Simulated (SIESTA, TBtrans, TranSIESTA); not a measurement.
# Green-function transport: Pt chain with one H atom in line (relaxed at zero bias, lead layers held), part 3 of 6

Aim: the current through Pt chain with one H atom in line (relaxed at zero bias, lead layers held) as the bias grows, with the potential solved under bias. The current runs along the third cell vector; the first and last atoms are layers of the leads.

SIESTA 5.4.2, TranSIESTA 5.4.2 and TBtrans 5.4.2; PBE, numerical atomic orbitals (SZP), PseudoDojo norm-conserving files converted to PSML; Green functions with half-infinite leads (the session's first sound run).

So far. Step 3 (One principal layer of the lead): SIESTA lists orbital radii in bohr. The longest on the lead's atoms, 6.39 bohr, is 3.38 Å, so two such orbitals overlap up to 6.77 Å; the nearest atoms of layers two apart are 12.00 Å apart. The projectors of the pseudopotentials let the Hamiltonian reach a little farther than the overlap. Step 4 (Self-consistent junction, 0 V, case first run): The open region is not held to a fixed charge; it ends 0.027 electron over neutrality, which is small.

### 5. Transmission at zero bias, case first run

This step: PBE, numerical atomic orbitals (SZP), PseudoDojo norm-conserving files converted to PSML; open system by non-equilibrium Green functions (TBtrans 5.4.2).

T(E) comes from the Green function of the saved Hamiltonian with both leads attached, energy by energy.

TBT.fdf

```
TS.Voltage 0 eV
%block TBT.k
  1 0 0 0.0
  0 1 0 0.0
  0 0 1 0.0
%endblock TBT.k
%block TBT.Contour.line
  from -2.0125 eV to 2.0125 eV
  delta 0.025 eV
  method mid-rule
%endblock TBT.Contour.line
TBT.T.Bulk true
TBT.DOS.Gf true
TBT.T.Eig 3
TBT.Elecs.Eta 0.0001 eV
TBT.DOS.A true
TBT.Current.Orb true
%include DEV.fdf
```

Started as:

```sh
$ OMP_NUM_THREADS=1 mpirun -n 4 tbtrans TBT.fdf > main.tbt0.out
```

The log of the run:

```text
[set-up: chosen lines alone; mixer, timer, moment and ruler lines and repeats of a warning are left out throughout]
                           *  WELCOME TO TBtrans  *
reinit: Reading from file TBT.fdf
reinit: System Label: DEV
tbt: Number of transport k-points = 1
tbt: Electronic temperature (reference)             =  300.0000 K
tbt: No applied bias
tbt:           >> Electrodes <<
tbt: >> Left
tbt:   Chemical shift                               =    0.000000 eV
tbt:   Electronic temperature                       =  300.000000 K
tbt:   Electrode self-energy imaginary Eta          =  0.1000E-03 eV
tbt: >> Right
tbt:   Chemical shift                               =    0.000000 eV
tbt:   Electronic temperature                       =  300.000000 K
tbt:   Electrode self-energy imaginary Eta          =  0.1000E-03 eV
ts:              >> TBtrans contour <<
 Left principal cell is perfect!
 Right principal cell is perfect!
Region (5): [A]-device
  [ 5 -- 9 ]
  [ 1 -- 4 ]
  [ 5 -- 6 ]
  [ 10 -- 13 ]
  [ 8 -- 9 ]
Region (3): [TRI] device region
tbt: [memory] sum of electrode and sparse: 488.094 kB
tbt: Estimated file size of DEV.TBT.nc: 1.741 MB
[...]
Currents (ensure entire Fermi function window):
Left -> Right, V [V] / I [A]:  0.00000     V /  0.00000     A
Left -> Right, V [V] / P [W]:  0.00000     V /  0.00000     W
```

Elapsed: 2 s, on 4 MPI ranks of Arm Neoverse N1, shared host; peak memory 0.18 GiB.

Numbers from this step:

* transmission at the Fermi level: 1.639
* open channels of the lead: 3.998
* conductance: 1.641 G₀
* thermopower: -0.05151 μV/K

One spin. The transmission by energy, zero at the Fermi level:

| energy (eV) | transmission |
| --- | --- |
| -2.000 | 1.09 |
| -1.800 | 1.21 |
| -1.600 | 1.33 |
| -1.400 | 1.64 |
| -1.200 | 1.62 |
| -1.000 | 1.65 |
| -0.800 | 1.69 |
| -0.600 | 1.74 |
| -0.400 | 1.76 |
| -0.250 | 1.83 |
| -0.200 | 1.67 |
| 0.000 | 1.64 |
| 0.200 | 1.69 |
| 0.400 | 2.23 |
| 0.600 | 1.65 |
| 0.800 | 0.547 |
| 1.000 | 0.542 |
| 1.200 | 0.551 |
| 1.400 | 0.566 |
| 1.600 | 0.584 |
| 1.800 | 0.602 |
| 2.000 | 0.620 |

Mulliken DOS an atom, one spin over height of the atomic layer and energy from the Fermi level.

Ten even steps from '0' (0.0 states/eV) to '9' (6.8 states/eV), each cell a mean:
```
00000
00000
00000
00000
00000
00000
00000
10001
10001
11011
11011
11011
14041
13031
12021
21012
21012
92029
11011
00000
00000
00000
```
Columns: height of the atomic layer (Å) from 10.7 to 18.6 (not evenly spaced); rows upwards: energy from the Fermi level (eV) from -2 to 2.

One spin. The open channels of the lead by energy, zero at the Fermi level:

| energy (eV) | open channels of the lead |
| --- | --- |
| -2.000 | 3.00 |
| -1.900 | 3.00 |
| -1.800 | 3.00 |
| -1.700 | 3.00 |
| -1.600 | 3.00 |
| -1.500 | 3.00 |
| -1.400 | 4.00 |
| -1.300 | 4.00 |
| -1.200 | 4.00 |
| -1.100 | 5.99 |
| -1.000 | 5.99 |
| -0.900 | 5.99 |
| -0.800 | 5.99 |
| -0.700 | 6.00 |
| -0.600 | 6.00 |
| -0.500 | 5.99 |
| -0.400 | 5.99 |
| -0.300 | 5.99 |
| -0.200 | 4.00 |
| -0.100 | 4.00 |
| 0.000 | 4.00 |
| 0.100 | 4.00 |
| 0.200 | 4.00 |
| 0.300 | 4.00 |
| 0.400 | 3.99 |
| 0.500 | 3.00 |
| 0.600 | 3.00 |
| 0.700 | 3.00 |
| 0.800 | 1.000 |
| 0.900 | 1.000 |
| 1.000 | 1.000 |
| 1.100 | 1.000 |
| 1.200 | 1.000 |
| 1.300 | 1.000 |
| 1.400 | 1.000 |
| 1.500 | 1.000 |
| 1.600 | 1.000 |
| 1.700 | 1.000 |
| 1.800 | 1.000 |
| 1.900 | 1.000 |
| 2.000 | 1.000 |

The density of states, device has structure finer than the step of the table below, so its rows give means over 0.1 eV, whole bins alone (the curve runs from -2 to 2 eV). Peaks (eV: height): -1.23: 59.2, -0.17: 10.8.

One spin; device region. The density of states, device by energy, zero at the Fermi level; means over each step:

energy (eV), density of states, device (states/eV) and a bar:
```
     -1.9        1.5 ##
     -1.8        1.5 ##
     -1.7        1.6 ##
     -1.6        1.6 ##
     -1.5        2.6 ####
     -1.4        4.0 ######
     -1.3        3.1 #####
     -1.2       17.4 ##############################
     -1.1        6.1 ##########
     -1.0        5.9 ##########
     -0.9        5.6 #########
     -0.8        5.5 #########
     -0.7        5.4 #########
     -0.6        5.4 #########
     -0.5        5.6 #########
     -0.4        6.4 ###########
     -0.3        8.6 ###############
     -0.2        6.1 ##########
     -0.1        3.2 #####
      0.0        3.3 #####
      0.1        3.5 ######
      0.2        3.8 ######
      0.3        4.5 #######
      0.4        5.4 #########
      0.5        2.7 ####
      0.6        2.8 ####
      0.7        3.3 #####
      0.8        0.8 #
      0.9        0.3 
      1.0        0.3 
      1.1        0.3 
      1.2        0.3 
      1.3        0.3 
      1.4        0.3 
      1.5        0.3 
      1.6        0.3 
      1.7        0.3 
      1.8        0.3 
      1.9        0.3
```

Table of eigenchannel transmission by energy, zero at the Fermi level:

| energy (eV) | channel 1 | channel 2 | channel 3 |
| --- | --- | --- | --- |
| -2.000 | 0.726 | 0.182 | 0.182 |
| -1.900 | 0.734 | 0.209 | 0.209 |
| -1.800 | 0.742 | 0.236 | 0.236 |
| -1.700 | 0.751 | 0.262 | 0.262 |
| -1.600 | 0.757 | 0.285 | 0.285 |
| -1.500 | 0.751 | 0.304 | 0.304 |
| -1.400 | 0.991 | 0.319 | 0.319 |
| -1.300 | 0.956 | 0.330 | 0.330 |
| -1.200 | 0.946 | 0.337 | 0.337 |
| -1.100 | 0.943 | 0.340 | 0.340 |
| -1.000 | 0.944 | 0.341 | 0.341 |
| -0.900 | 0.947 | 0.339 | 0.339 |
| -0.800 | 0.949 | 0.336 | 0.336 |
| -0.700 | 0.950 | 0.332 | 0.332 |
| -0.600 | 0.946 | 0.328 | 0.328 |
| -0.500 | 0.937 | 0.325 | 0.325 |
| -0.400 | 0.922 | 0.323 | 0.323 |
| -0.300 | 0.903 | 0.323 | 0.323 |
| -0.200 | 0.882 | 0.325 | 0.325 |
| -0.100 | 0.862 | 0.330 | 0.330 |
| 0.000 | 0.846 | 0.339 | 0.339 |
| 0.100 | 0.835 | 0.351 | 0.351 |
| 0.200 | 0.835 | 0.369 | 0.369 |
| 0.300 | 0.859 | 0.393 | 0.393 |
| 0.400 | 1.000 | 0.426 | 0.426 |
| 0.500 | 0.659 | 0.471 | 0.471 |
| 0.600 | 0.591 | 0.528 | 0.528 |
| 0.700 | 0.583 | 0.583 | 0.561 |
| 0.800 | 0.547 | 2.7e-7 | 2.7e-7 |
| 0.900 | 0.542 | 8.8e-9 | 8.8e-9 |
| 1.000 | 0.542 | 1.8e-9 | 1.8e-9 |
| 1.100 | 0.546 | 6.1e-10 | 6.1e-10 |
| 1.200 | 0.551 | 2.7e-10 | 2.7e-10 |
| 1.300 | 0.558 | 1.4e-10 | 1.4e-10 |
| 1.400 | 0.566 | 8.2e-11 | 8.2e-11 |
| 1.500 | 0.575 | 5.3e-11 | 5.3e-11 |
| 1.600 | 0.584 | 3.7e-11 | 3.7e-11 |
| 1.700 | 0.593 | 2.7e-11 | 2.7e-11 |
| 1.800 | 0.602 | 2.1e-11 | 2.1e-11 |
| 1.900 | 0.611 | 1.7e-11 | 1.7e-11 |
| 2.000 | 0.620 | 1.5e-11 | 1.5e-11 |

The conductance is 1.64 G0. The largest eigenchannels at the Fermi level pass 0.85, 0.34 and 0.34; of T(E_F) = 1.64, 0.12 runs in channels that were not listed. By hand: With G0 = 2e²/h = 77.48 µS, G = 1.64 × 77.48 µS = 127 µS, a resistance of 7.86 kΩ.

### 6. Self-consistent junction under bias, case first run, bias 0.1 V

This step: PBE, numerical atomic orbitals (SZP), PseudoDojo norm-conserving files converted to PSML; open system by non-equilibrium Green functions (TranSIESTA 5.4.2).

The lower lead's level is set to +0.05 eV and the upper one's to -0.05 eV. The run starts from the density of the voltage before, since a large jump in bias often fails to converge.

DEV.fdf

```
SystemLabel DEV
NumberOfAtoms 13
NumberOfSpecies 2
%block ChemicalSpeciesLabel
  1 78 Pt
  2 1 H
%endblock ChemicalSpeciesLabel
LatticeConstant 1.0 Ang
%block LatticeVectors
  9.000000 0.000000 0.000000
  0.000000 9.000000 0.000000
  0.000000 0.000000 29.305600
%endblock LatticeVectors
AtomicCoordinatesFormat Ang
%block AtomicCoordinatesAndAtomicSpecies
  4.500000 4.500000 1.200000 1
  4.500000 4.500000 3.600000 1
  4.500000 4.500000 6.000000 1
  4.500000 4.500000 8.400000 1
  4.500000 4.500000 10.718993 1
  4.500000 4.500000 13.060435 1
  4.500000 4.500000 14.652799 2
  4.500000 4.500000 16.245163 1
  4.500000 4.500000 18.586605 1
  4.500000 4.500000 20.905600 1
  4.500000 4.500000 23.305600 1
  4.500000 4.500000 25.705600 1
  4.500000 4.500000 28.105600 1
%endblock AtomicCoordinatesAndAtomicSpecies
XC.Functional GGA
XC.Authors PBE
PAO.BasisSize SZP
PAO.EnergyShift 0.01 Ry
PAO.SplitNorm 0.15
Mesh.Cutoff 300 Ry
ElectronicTemperature 300 K
Spin non-polarized
MaxSCFIterations 120
SCF.MustConverge true
SCF.DM.Tolerance 0.002
SCF.H.Tolerance 0.03 eV
TS.SCF.DM.Tolerance 0.0001
TS.SCF.H.Tolerance 3.675e-04 Ry
SCF.Mixer.Method Pulay
SCF.Mixer.Weight 0.1
SCF.Mixer.History 4
WriteMullikenPop 1
%block kgrid.MonkhorstPack
  1 0 0 0.0
  0 1 0 0.0
  0 0 6 0.0
%endblock kgrid.MonkhorstPack
%block TS.Elecs
  Left
  Right
%endblock TS.Elecs
%block TS.Elec.Left
  HS ELEC.TSHS
  DM-init bulk
  chemical-potential Left
  semi-inf-direction -A3
  electrode-position 1
  bulk true
  Eta 0.0001 eV
  Out-of-core true
  tbt.Out-of-core false
%endblock TS.Elec.Left
%block TS.Elec.Right
  HS ELEC.TSHS
  DM-init bulk
  chemical-potential Right
  semi-inf-direction +A3
  electrode-position end -1
  bulk true
  Eta 0.0001 eV
  Out-of-core true
  tbt.Out-of-core false
%endblock TS.Elec.Right
%block TS.ChemPots
  Left
  Right
%endblock TS.ChemPots
%block TS.ChemPot.Left
  mu V/2
  contour.eq
    begin
      C-Left
      T-Left
    end
%endblock TS.ChemPot.Left
%block TS.Contour.C-Left
  part circle
  from -120.0 eV + V/2 to -10 kT + V/2
  points 40
  method g-legendre
%endblock TS.Contour.C-Left
%block TS.Contour.T-Left
  part tail
  from prev to inf
  points 10
  method g-fermi
%endblock TS.Contour.T-Left
%block TS.ChemPot.Right
  mu -V/2
  contour.eq
    begin
      C-Right
      T-Right
    end
%endblock TS.ChemPot.Right
%block TS.Contour.C-Right
  part circle
  from -120.0 eV - V/2 to -10 kT - V/2
  points 40
  method g-legendre
%endblock TS.Contour.C-Right
%block TS.Contour.T-Right
  part tail
  from prev to inf
  points 10
  method g-fermi
%endblock TS.Contour.T-Right
TS.Elecs.Neglect.Principal true
TS.Contours.Eq.Pole 2.5 eV
%block TS.Contours.nEq
  neq
%endblock TS.Contours.nEq
%block TS.Contour.nEq.neq
  part line
  from -|V|/2 - 5 kT to |V|/2 + 5 kT
  delta 0.02 eV
  method mid-rule
%endblock TS.Contour.nEq.neq
SaveElectrostaticPotential true
DM.UseSaveDM true
SolutionMethod transiesta
TS.Voltage 0.1 eV
TS.SCF.dQ.Converge false
TS.Contours.nEq.Eta 0.005 eV
```

Started as:

```sh
$ OMP_NUM_THREADS=1 mpirun -n 4 siesta DEV.fdf > main.scf0.1.out
```

The log of the run:

```text
[set-up: chosen lines alone; mixer, timer, moment and ruler lines and repeats of a warning are left out throughout]
                           *  WELCOME TO SIESTA  *
reinit: Reading from file DEV.fdf
reinit: System Label: DEV
Semicore shell(s) with  8 electrons included in the valence for Pt
# WARNING: This information might be incomplete!
siesta: System type = chain
initatomlists: Number of atoms, orbitals, and projectors:     13   160   389
redata: Spin configuration                          = none
redata: Mesh Cutoff                                 =   300.0000 Ry
redata: Max. number of SCF Iter                     =      120
Total number of electrons:   217.000000
siesta: k-grid: Number of k-points = 4
ts: Voltage                                         =    0.1000 Volts
ts: Electronic temperature                          =  300.000000 K
ts: Solution method                                 =    BTD
ts:           >> Electrodes <<
ts: >> Left
ts:   Semi-infinite direction for electrode         = negative wrt. E3
ts:   Chemical shift                                =    0.050000 eV
ts:   Electronic temperature                        =  300.000000 K
ts:   Bulk H, S in electrode region                 =    T
ts: >> Right
ts:   Semi-infinite direction for electrode         = positive wrt. E3
ts:   Chemical shift                                =   -0.050000 eV
ts:   Electronic temperature                        =  300.000000 K
ts:   Bulk H, S in electrode region                 =    T
ts:            >> Residual contour <<
ts:    Number of poles                              =   16
ts:    Number of poles                              =   16
ts:          >> Equilibrium contour <<
ts:         >> non-Equilibrium contour <<
 Left principal cell is perfect!
 Right principal cell is perfect!
Attempting to read DM, EDM from TSDE file... Succeeded...
                     *  WELCOME TO TRANSIESTA  *
InitMesh: MESH = 96 x 96 x 320 = 2949120
InitMesh: Mesh cutoff (required, used) =   300.000   314.456 Ry
[...]
transiesta: Charge distribution, target =    217.00000
Total charge                  [Q]  :    217.02639
Device                        [D]  :     72.20474
Left                          [E1] :    71.26786
Left                 / device [C1] :     0.77689
Right                         [E2] :    71.26786
Right                / device [C2] :     0.77689
Other                         [O]  :      0.73214
Excess charge                [dQ]  :  2.63907E-02
ts-q:         D        E1        C1        E2        C2         dQ
ts-q:    72.226    71.268     0.773    71.268     0.779  0.457E-01
[...]
iscf     Eharris(eV)        E_KS(eV)     FreeEng(eV)     dDmax    Ef(eV) dHmax(eV)
ts-scf:    1   -52503.937826   -52504.053972   -52504.053972  0.028954 -4.609523  1.235330
ts-q:    72.102    71.268     0.785    71.268     0.771 -0.750E-01
ts-scf:    2   -52501.306707   -52503.137442   -52503.137442  0.075761 -4.609523  3.265056
ts-q:    72.293    71.268     0.776    71.268     0.775  0.112E+00
ts-scf:    3   -52505.327459   -52504.471694   -52504.471694  0.057264 -4.609523  0.912384
ts-q:    72.207    71.268     0.777    71.268     0.777  0.282E-01
ts-scf:    4   -52503.658050   -52504.075789   -52504.075789  0.011392 -4.609523  0.032501
ts-q:    72.205    71.268     0.777    71.268     0.777  0.262E-01
ts-scf:    5   -52504.060901   -52504.068411   -52504.068411  0.000800 -4.609523  0.014743
ts-q:    72.205    71.268     0.777    71.268     0.777  0.267E-01
ts-scf:    6   -52504.072169   -52504.070280   -52504.070280  0.000118 -4.609523  0.010961
ts-q:    72.205    71.268     0.777    71.268     0.777  0.262E-01
ts-scf:    7   -52504.065157   -52504.067722   -52504.067722  0.000408 -4.609523  0.016204
ts-q:    72.205    71.268     0.776    71.268     0.777  0.265E-01
ts-scf:    8   -52504.070637   -52504.069187   -52504.069187  0.000245 -4.609523  0.002762
ts-q:    72.205    71.268     0.776    71.268     0.777  0.267E-01
ts-scf:    9   -52504.071178   -52504.070178   -52504.070178  0.000061 -4.609523  0.002654
SCF Convergence by DM+H criterion
max |DM_out - DM_in|         :     0.0000608029
max |H_out - H_in|      (eV) :     0.0026537049
     Q(TS) - Q(dev)          :     0.0267112974
SCF cycle converged after 9 iterations
[...]
siesta: E_KS(eV) =           -42598.4692
[...]
Max    5.703780    constrained
[...]
Max    5.703780    constrained
[...]
transiesta: Charge distribution, target =    217.00000
Total charge                  [Q]  :    217.02671
Device                        [D]  :     72.20534
Left                          [E1] :    71.26786
Left                 / device [C1] :     0.77645
Right                         [E2] :    71.26786
Right                / device [C2] :     0.77706
Other                         [O]  :      0.73214
Excess charge                [dQ]  :  2.67113E-02
[...]
siesta: Final energy (eV):
siesta:  Band Struct. =   -7241.148017
siesta:       Kinetic =   12267.209341
siesta:       Hartree =   31170.154367
siesta:         Edftu =       0.000000
siesta:       Eso     =       0.000000
siesta:    Ext. field =       0.000000
siesta:         Exch. =   -7305.197797
siesta:         Corr. =    -455.501740
siesta:     Bulk bias =       0.000000
siesta:   Exch.-corr. =   -7760.699536
siesta:  Ion-electron =  -76288.952212
siesta:       Ion-ion =   -1986.181209
siesta:       Ekinion =       0.000000
siesta: D3 dispersion =       0.000000
siesta:         Total =  -42598.469250
ts:         E-dN  =       0.797346
ts:     Band Stru =   -2425.998500
ts:       Kinetic =    4104.464960
ts:      Ion-elec =  -78031.808759
ts:         Total =  -52504.070178
siesta:         Fermi =      -4.609523
siesta: Atomic forces (eV/Ang):
siesta:      1    0.000000    0.000000   -0.028450
siesta:      2   -0.000000    0.000000    0.002959
siesta:      3   -0.000000    0.000000    0.382391
siesta:      4   -0.000000   -0.000000    3.999511
siesta:      5   -0.000000    0.000000   -5.703780
siesta:      6    0.000000    0.000000   -0.794067
siesta:      7   -0.000000   -0.000000   -0.020771
siesta:      8   -0.000000    0.000000    0.845613
siesta:      9    0.000000   -0.000000    5.535858
siesta:     10    0.000000   -0.000000   -3.835334
siesta:     11   -0.000000   -0.000000   -0.362938
siesta:     12    0.000000    0.000000    0.003199
siesta:     13   -0.000000   -0.000000   -0.054535
siesta: ----------------------------------------
siesta:    Tot   -0.000000    0.000000   -0.030343
[...]
WARNING: BASIS_ENTHALPY and BASIS_HARRIS_ENTHALPY files are deprecated. They will be removed in future releases.
[...]
Mulliken Atomic Populations:
Atom #   charge [q] valence [e]  Species
     1     0.000000   18.000000  Pt
     2    -0.000000   18.000000  Pt
     3    -0.002479   18.002479  Pt
     4    -0.019677   18.019677  Pt
     5     0.017036   17.982964  Pt
     6     0.262974   17.737026  Pt
     7    -0.550336    1.550336  H
     8     0.269066   17.730934  Pt
     9     0.019167   17.980833  Pt
    10    -0.020067   18.020067  Pt
    11    -0.002396   18.002396  Pt
    12     0.000000   18.000000  Pt
    13    -0.000000   18.000000  Pt
--------------------
 Total    -0.026711
[...]
dhscf: Vacuum level (max, mean) =    0.201318    0.117139 eV
[...]
Job completed
Job completed
```

Run time: 13 s. Hardware: 4 MPI ranks; peak memory 0.98 GiB.

Numbers from this step:

```yaml
excess_charge_of_the_open_region: 0.0267 e
```

Electrostatic, mean over the points within 1.5 Å of the atoms' projections. Table of potential energy less that at 0 V, bias 0.1 V by z:

| z (Å) | potential energy less that at 0 V, bias 0.1 V (eV) |
| --- | --- |
| 0 | 0.0500 |
| 1 | 0.0477 |
| 2 | 0.0454 |
| 3 | 0.0432 |
| 4 | 0.0410 |
| 5 | 0.0388 |
| 6 | 0.0368 |
| 7 | 0.0350 |
| 8 | 0.0337 |
| 9 | 0.0363 |
| 10 | 0.0387 |
| 11 | 0.0324 |
| 12 | 0.0290 |
| 13 | 0.0458 |
| 14 | 0.0175 |
| 15 | -0.00908 |
| 16 | -0.0376 |
| 17 | -0.0330 |
| 18 | -0.0274 |
| 19 | -0.0386 |
| 20 | -0.0365 |
| 21 | -0.0335 |
| 22 | -0.0347 |
| 23 | -0.0362 |
| 24 | -0.0383 |
| 25 | -0.0405 |
| 26 | -0.0427 |
| 27 | -0.0450 |
| 28 | -0.0473 |
| 29 | -0.0496 |

The open region is not held to a fixed charge; it ends 0.027 electron over neutrality, which is small.

(Part 3 of 6 ends here.)

[Logs are printed without paths, hosts, clocks, repeated set-up lines and the standing remarks that a program may print on its own settings, such as how far it seeks lower states.]

[Hosts, paths, dates, database ids (printed as entryN), source tags and the programs' standing remarks are cut or masked in the printed files.]

[The hand estimate by Mott's formula is printed only where it lies within 25 % of the full integral.]
